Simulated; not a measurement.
# Settings and their price: random rock-salt alloy of NbC and TiC (64 atoms)

The cell holds 64 atoms: 20 Nb, 32 C and 12 Ti. Cell: a = 8.834 Å, b = 8.834 Å, c = 8.834 Å, α = 90.0°, β = 90.0°, γ = 90.0°. It derives from NbC (rock-salt) and TiC, repeated 2×2×2. Rock-salt NbC, 2 x 2 x 2 conventional cells, 12 of 32 Nb sites given to Ti at random (x = 0.375), lattice by Vegard's rule (a = 4.417 Å); not relaxed, displaced by a Gaussian of 0.02 Å.

Geometry: as in the input.

Reference run: Kohn-Sham DFT, PBE, PAW (set soft_2), plane waves, cutoff 420 eV, k-mesh 2×2×2, fermi-dirac smearing of 0.025 eV.

| Quantity | Value |
| --- | --- |
| r.m.s. force component | 0.3669 eV/Å |
| pressure | 4.303 GPa |
| spacing of highest filled and lowest empty level | 0.0185 eV |
| SCF cycles | 8 |
| time | 99 s on 4 threads of Arm Neoverse V1, shared host |

Variants, in no order:
A. Γ point alone
B. functional revPBE
C. functional PBEsol
D. functional BLYP
E. k-mesh 3×3×3

Q: Order the variants from the smallest to the largest r.m.s. change of the forces.

B, C, D, E, A.

```csv
variant,"Δ force, r.m.s. (meV/Å)",share of r.m.s. force (%)
B. functional revPBE,4.58,1.25
C. functional PBEsol,11.7,3.18
D. functional BLYP,33.9,9.25
E. k-mesh 3×3×3,144,39.1
A. Γ point alone,223,60.7
```

[Logs are printed without paths, hosts, clocks, repeated set-up lines and the standing remarks that a program may print on its own settings, such as how far it seeks lower states.]

[Hosts, paths, dates, database ids (printed as entryN), source tags and the programs' standing remarks are cut or masked in the printed files.]
